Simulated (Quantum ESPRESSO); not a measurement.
# CrO2: valence-band photoemission, part 6 of 22

Aim: the valence spectrum of CrO2 from He I to hard X-rays, and which orbitals make each feature.

Quantum ESPRESSO 7.5; DFT, LDA, plane waves, ultrasoft GBRV pseudopotentials, scalar-relativistic (the session's first sound run).

So far. Step 4 (Projected DOS and spectra): At the Fermi level the DOS is 1.79 states/eV a cell, and on the broadened curves Cr 3d holds 67 % of the total there. Step 5 (The base run: bands): Of the bands kept, 3 cross the Fermi level on this path, both spins counted.

### 7. With a Hubbard U: levels for the DOS

Level of this step: DFT, LDA+U, plane waves, ultrasoft GBRV pseudopotentials, scalar-relativistic (Quantum ESPRESSO).

The levels for the density of states are solved on the fixed potential, without another SCF cycle.

Input file nscf.in:

```
&control
  calculation = 'nscf'
  prefix = 'pes'
  outdir = './tmp'
  pseudo_dir = './pp'
  verbosity = 'high'
/
&system
  ibrav = 0
  nat = 6
  ntyp = 2
  ecutwfc = 40.0
  ecutrho = 200.0
  occupations = 'smearing'
  nbnd = 44
  smearing = 'fd'
  degauss = 0.00147
  nspin = 2
  starting_magnetization(1) = 0.214
/
&electrons
  conv_thr = 3.6e-08
  mixing_beta = 0.3
  electron_maxstep = 120
  diago_full_acc = .true.
/
ATOMIC_SPECIES
Cr 51.9961 cr_lda_v1.5.uspp.F.UPF
O 15.9990 o_lda_v1.2.uspp.F.UPF
CELL_PARAMETERS angstrom
 4.421000000 0.000000000 0.000000000
 0.000000000 4.421000000 0.000000000
 0.000000000 0.000000000 2.917000000
ATOMIC_POSITIONS crystal
Cr 0.500000000 0.500000000 0.500000000
Cr 0.000000000 0.000000000 0.000000000
O 0.801000000 0.199000000 0.500000000
O 0.699000000 0.699000000 0.000000000
O 0.199000000 0.801000000 0.500000000
O 0.301000000 0.301000000 0.000000000
K_POINTS automatic
8 8 12 0 0 0
HUBBARD (ortho-atomic)
U Cr-3d 3.7
```

Run with:

```sh
$ OMP_NUM_THREADS=1 mpirun -n 4 pw.x -nk 4 -in nscf.in > nscf.out
```

Log:

```text
[banner, memory and clock lines left out]
Program PWSCF v.7.5 starts

          URL

     Atomic positions and unit cell read from directory:
     ./tmp/pes.save/

     Message from routine setup:
     using ibrav=0 with symmetry is DISCOURAGED, use correct ibrav instead

     G-vector sticks info

     bravais-lattice index     =            0
     lattice parameter (alat)  =       8.3545  a.u.
     unit-cell volume          =     384.7460 (a.u.)^3
     number of atoms/cell      =            6
     number of atomic types    =            2
     number of electrons       =        52.00
     number of Kohn-Sham states=           44
     kinetic-energy cutoff     =      40.0000  Ry
     charge density cutoff     =     200.0000  Ry
     Exchange-correlation= SLA  PZ   NOGX NOGC
                           (   1   1   0   0   0   0   0)
     Hubbard projectors: ortho-atomic
     Hubbard parameters of DFT+U (Dudarev formulation) in eV:
     U(Cr-3d) =  3.7000

     Internal variables: lda_plus_u =T, lda_plus_u_kind = 0

     Internal variables: orbital_resolved =F, hub_pot_fix =F, apply_U = F

     celldm(1)=   8.354479  celldm(2)=   0.000000  celldm(3)=   0.000000
     celldm(4)=   0.000000  celldm(5)=   0.000000  celldm(6)=   0.000000

     crystal axes: (cart. coord. in units of alat)
               a(1) = (   1.000000   0.000000   0.000000 )
               a(2) = (   0.000000   1.000000   0.000000 )
               a(3) = (   0.000000   0.000000   0.659805 )

     reciprocal axes: (cart. coord. in units 2 pi/alat)
               b(1) = (  1.000000  0.000000  0.000000 )
               b(2) = (  0.000000  1.000000  0.000000 )
               b(3) = (  0.000000  0.000000  1.515598 )

     PseudoPot. # 1 for Cr read from file:
     ./pp/cr_lda_v1.5.uspp.F.UPF
     Pseudo is Ultrasoft + core correction, Zval = 14.0
     Generated by new atomic code, or converted to UPF format
     Using radial grid of  857 points,  6 beta functions with:
                l(1) =   0
                l(2) =   0
                l(3) =   1
                l(4) =   1
                l(5) =   2
                l(6) =   2
     Q(r) pseudized with  8 coefficients,  rinner =    0.950   0.950   0.950
                                                       0.950   0.950

     PseudoPot. # 2 for O  read from file:
     ./pp/o_lda_v1.2.uspp.F.UPF
     Pseudo is Ultrasoft + core correction, Zval =  6.0
     Generated by new atomic code, or converted to UPF format
     Using radial grid of  737 points,  5 beta functions with:
                l(1) =   0
                l(2) =   0
                l(3) =   1
                l(4) =   1
                l(5) =   2
     Q(r) pseudized with  8 coefficients,  rinner =    0.900   0.900   0.900
                                                       0.900   0.900

     atomic species   valence    mass     pseudopotential
     Cr               14.00    51.99610     Cr( 1.00)
     O                 6.00    15.99900     O ( 1.00)

     Starting magnetic structure
     atomic species   magnetization
     Cr              0.214
     O               0.000

     16 Sym. Ops., with inversion, found ( 8 have fractional translation)

                                    s                        frac. trans.

      isym =  1     identity

 cryst.   s( 1) = (     1          0          0      )
                  (     0          1          0      )
                  (     0          0          1      )

 cart.    s( 1) = (  1.0000000  0.0000000  0.0000000 )
                  (  0.0000000  1.0000000  0.0000000 )
                  (  0.0000000  0.0000000  1.0000000 )

      isym =  2     180 deg rotation - cart. axis [0,0,1]

 cryst.   s( 2) = (    -1          0          0      )
                  (     0         -1          0      )
                  (     0          0          1      )

 cart.    s( 2) = ( -1.0000000  0.0000000  0.0000000 )
                  (  0.0000000 -1.0000000  0.0000000 )
                  (  0.0000000  0.0000000  1.0000000 )

      isym =  3     180 deg rotation - cart. axis [0,1,0]

 cryst.   s( 3) = (    -1          0          0      )    f =(  0.5000000 )
                  (     0          1          0      )       (  0.5000000 )
                  (     0          0         -1      )       (  0.5000000 )

 cart.    s( 3) = ( -1.0000000  0.0000000  0.0000000 )    f =(  0.5000000 )
                  (  0.0000000  1.0000000  0.0000000 )       (  0.5000000 )
                  (  0.0000000  0.0000000 -1.0000000 )       (  0.3299027 )

      isym =  4     180 deg rotation - cart. axis [1,0,0]

 cryst.   s( 4) = (     1          0          0      )    f =(  0.5000000 )
                  (     0         -1          0      )       (  0.5000000 )
                  (     0          0         -1      )       (  0.5000000 )

 cart.    s( 4) = (  1.0000000  0.0000000  0.0000000 )    f =(  0.5000000 )
                  (  0.0000000 -1.0000000  0.0000000 )       (  0.5000000 )
                  (  0.0000000  0.0000000 -1.0000000 )       (  0.3299027 )

      isym =  5     180 deg rotation - cart. axis [1,1,0]

 cryst.   s( 5) = (     0          1          0      )
                  (     1          0          0      )
                  (     0          0         -1      )

 cart.    s( 5) = (  0.0000000  1.0000000  0.0000000 )
                  (  1.0000000  0.0000000  0.0000000 )
                  (  0.0000000  0.0000000 -1.0000000 )

      isym =  6     180 deg rotation - cart. axis [1,-1,0]

 cryst.   s( 6) = (     0         -1          0      )
                  (    -1          0          0      )
                  (     0          0         -1      )

 cart.    s( 6) = (  0.0000000 -1.0000000  0.0000000 )
                  ( -1.0000000  0.0000000  0.0000000 )
                  (  0.0000000  0.0000000 -1.0000000 )

      isym =  7      90 deg rotation - cart. axis [0,0,-1]

 cryst.   s( 7) = (     0         -1          0      )    f =(  0.5000000 )
                  (     1          0          0      )       (  0.5000000 )
                  (     0          0          1      )       (  0.5000000 )

 cart.    s( 7) = (  0.0000000  1.0000000  0.0000000 )    f =(  0.5000000 )
                  ( -1.0000000  0.0000000  0.0000000 )       (  0.5000000 )
                  (  0.0000000  0.0000000  1.0000000 )       (  0.3299027 )

      isym =  8      90 deg rotation - cart. axis [0,0,1]

 cryst.   s( 8) = (     0          1          0      )    f =(  0.5000000 )
                  (    -1          0          0      )       (  0.5000000 )
                  (     0          0          1      )       (  0.5000000 )

 cart.    s( 8) = (  0.0000000 -1.0000000  0.0000000 )    f =(  0.5000000 )
[...]
14.1238  15.1690  17.8302  20.9775  20.9775  23.8493  24.7969  25.2702
    27.6962  29.1529  29.1529  29.1866

     occupation numbers
     1.0000   1.0000   1.0000   1.0000   1.0000   1.0000   1.0000   1.0000
     1.0000   1.0000   1.0000   1.0000   1.0000   1.0000   1.0000   1.0000
     1.0000   1.0000   1.0000   1.0000   1.0000   1.0000   1.0000   1.0000
     1.0000   1.0000   1.0000   1.0000   0.7783   0.0000   0.0000   0.0000
     0.0000   0.0000   0.0000   0.0000   0.0000   0.0000   0.0000   0.0000
     0.0000   0.0000   0.0000   0.0000

          k = 0.0000 0.0000 0.1263 (  1639 PWs)   bands (ev):

   -62.6669 -62.6614 -34.4049 -34.4049 -34.3164 -34.3164 -34.1508 -34.1353
    -8.9034  -7.0713  -6.6878  -6.6878   2.4667   3.3385   3.8075   4.9784
     4.9784   6.7199   6.8021   6.8021   7.1828   7.7949   7.7949   8.0931
     8.5796   8.9165   9.5374   9.5374   9.9060  11.2338  11.7001  13.9889
    13.9889  15.0778  18.0422  21.2711  21.2711  23.9320  24.7939  25.3538
    27.5957  28.7181  28.8978  29.0769

     occupation numbers
     1.0000   1.0000   1.0000   1.0000   1.0000   1.0000   1.0000   1.0000
[...]
0.0000   0.0000   0.0000   0.0000

          k = 0.0000 0.0000 0.2526 (  1643 PWs)   bands (ev):

[...]
27.3542  27.7883  28.2556  28.8176

     occupation numbers
[...]
0.0000   0.0000   0.0000   0.0000

          k = 0.0000 0.0000 0.3789 (  1655 PWs)   bands (ev):

[...]
26.8893  27.1016  27.6216  28.3576

     occupation numbers
[...]
0.0000   0.0000   0.0000   0.0000

          k = 0.0000 0.0000 0.5052 (  1659 PWs)   bands (ev):

[...]
26.3400  26.8940  27.2653  27.8062

     occupation numbers
[...]
0.0000   0.0000   0.0000   0.0000

          k = 0.0000 0.0000 0.6315 (  1639 PWs)   bands (ev):

[...]
26.5100  26.7069  27.3454  27.3454

     occupation numbers
[...]
0.0000   0.0000   0.0000   0.0000

          k = 0.0000 0.0000-0.7578 (  1644 PWs)   bands (ev):

[...]
26.5681  26.5681  27.1553  27.1553

     occupation numbers
[...]
0.0000   0.0000   0.0000   0.0000

          k = 0.0000 0.1250 0.0000 (  1635 PWs)   bands (ev):

[...]
27.6209  29.0389  29.2319  29.3334

     occupation numbers
[...]
0.0000   0.0000   0.0000   0.0000

          k = 0.0000 0.1250 0.1263 (  1643 PWs)   bands (ev):

[...]
occupation numbers
[...]
k = 0.0000 0.1250 0.2526 (  1651 PWs)   bands (ev):

[...]
occupation numbers
[...]
k = 0.0000 0.1250 0.3789 (  1646 PWs)   bands (ev):

[...]
occupation numbers
[...]
k = 0.0000 0.1250 0.5052 (  1652 PWs)   bands (ev):

[...]
occupation numbers
[...]
k = 0.0000 0.1250 0.6315 (  1643 PWs)   bands (ev):

[...]
occupation numbers
[...]
k = 0.0000 0.1250-0.7578 (  1638 PWs)   bands (ev):

[...]
occupation numbers
[...]
k = 0.0000 0.2500 0.0000 (  1637 PWs)   bands (ev):

[...]
occupation numbers
[...]
k = 0.0000 0.2500 0.1263 (  1638 PWs)   bands (ev):

[...]
occupation numbers
[...]
k = 0.0000 0.2500 0.2526 (  1650 PWs)   bands (ev):

[...]
k = 0.0000 0.2500 0.3789 (  1647 PWs)   bands (ev):

[...]
k = 0.0000 0.2500-0.7578 (  1638 PWs)   bands (ev):

[...]
k = 0.0000 0.3750-0.7578 (  1630 PWs)   bands (ev):

[...]
k = 0.0000-0.5000 0.0000 (  1660 PWs)   bands (ev):

[...]
k = 0.0000-0.5000 0.1263 (  1650 PWs)   bands (ev):

[...]
k = 0.0000-0.5000 0.2526 (  1654 PWs)   bands (ev):

[...]
k = 0.0000-0.5000 0.3789 (  1656 PWs)   bands (ev):

[...]
k = 0.0000-0.5000 0.5052 (  1636 PWs)   bands (ev):

[...]
k = 0.0000-0.5000 0.6315 (  1640 PWs)   bands (ev):

[...]
k = 0.0000-0.5000-0.7578 (  1628 PWs)   bands (ev):

[...]
k = 0.1250 0.1250-0.7578 (  1630 PWs)   bands (ev):

[...]
k = 0.1250 0.2500-0.7578 (  1650 PWs)   bands (ev):

[...]
k = 0.1250 0.3750-0.7578 (  1634 PWs)   bands (ev):

[...]
k = 0.1250-0.5000 0.0000 (  1656 PWs)   bands (ev):

[...]
k = 0.1250-0.5000 0.1263 (  1654 PWs)   bands (ev):

[...]
k = 0.1250-0.5000 0.2526 (  1654 PWs)   bands (ev):

[...]
k = 0.1250-0.5000 0.3789 (  1636 PWs)   bands (ev):

[...]
k = 0.1250-0.5000 0.5052 (  1638 PWs)   bands (ev):

[...]
k = 0.1250-0.5000 0.6315 (  1636 PWs)   bands (ev):

[...]
k = 0.1250-0.5000-0.7578 (  1624 PWs)   bands (ev):

[...]
[... cut ...]
0   1.0000   1.0000   1.0000   1.0000   1.0000
[...]
k =-0.5000-0.5000 0.5052 (  1632 PWs)   bands (ev):

[...]
k =-0.5000-0.5000 0.6315 (  1624 PWs)   bands (ev):

[...]
k =-0.5000-0.5000-0.7578 (  1632 PWs)   bands (ev):

[...]
------ SPIN DOWN ----------

[...]
k = 0.0000 0.0000-0.7578 (  1644 PWs)   bands (ev):

[...]
k = 0.0000 0.1250 0.3789 (  1646 PWs)   bands (ev):

[...]
occupation numbers
[...]
k = 0.0000 0.1250 0.5052 (  1652 PWs)   bands (ev):

[...]
occupation numbers
[...]
k = 0.0000 0.1250 0.6315 (  1643 PWs)   bands (ev):

[...]
occupation numbers
[...]
k = 0.0000 0.1250-0.7578 (  1638 PWs)   bands (ev):

[...]
occupation numbers
[...]
k = 0.0000 0.2500 0.0000 (  1637 PWs)   bands (ev):

[...]
27.8563  29.2786  29.6821  29.8593

     occupation numbers
[...]
0.0000   0.0000   0.0000   0.0000

          k = 0.0000 0.2500 0.1263 (  1638 PWs)   bands (ev):

[...]
27.7985  28.8333  28.9545  29.8974

     occupation numbers
[...]
0.0000   0.0000   0.0000   0.0000

          k = 0.0000 0.2500 0.2526 (  1650 PWs)   bands (ev):

[...]
27.6438  27.6651  28.3065  29.1943

     occupation numbers
[...]
0.0000   0.0000   0.0000   0.0000

          k = 0.0000 0.2500 0.3789 (  1647 PWs)   bands (ev):

[...]
26.6167  27.4770  27.7595  28.3660

     occupation numbers
[...]
1.0000   1.0000   1.0000   1.0000   1.0000   1.0000   1.0000   1.0000
     1.0000   1.0000   1.0000   1.0000   1.0000   1.0000   1.0000   1.0000
     0.0000   0.0000   0.0000   0.0000   0.0000   0.0000   0.0000   0.0000
     0.0000   0.0000   0.0000   0.0000   0.0000   0.0000   0.0000   0.0000
     0.0000   0.0000   0.0000   0.0000

          k = 0.0000 0.2500 0.5052 (  1653 PWs)   bands (ev):

   -60.0902 -60.0878 -32.0638 -32.0637 -31.8503 -31.8501 -31.6324 -31.6260
    -8.0514  -7.2359  -7.1519  -7.0714   4.4690   4.7748   5.0174   5.1427
     5.5785   5.7090   6.3454   6.9823   6.9885   7.8656   7.9819   8.4863
    12.4996  13.1482  13.5599  13.7534  13.8803  13.9237  14.5902  14.7750
    15.4968  16.1639  2
```

Wall time 40 s (4 MPI ranks of Arm Neoverse V1, shared host).

(Part 6 of 22 ends here.)

[Logs are printed without paths, hosts, clocks, repeated set-up lines and the standing remarks that a program may print on its own settings, such as how far it seeks lower states.]

[Hosts, paths, dates, database ids (printed as entryN), source tags and the programs' standing remarks are cut or masked in the printed files.]

[Maps of the electrostatic potential energy from the unnamed code leave out the sawtooth potential of an applied field or a dipole correction, so their vacuum need not be flat; work functions include it.]

[Peak lists hold at most the 14 tallest peaks of each spectrum; further lines can be left out.]
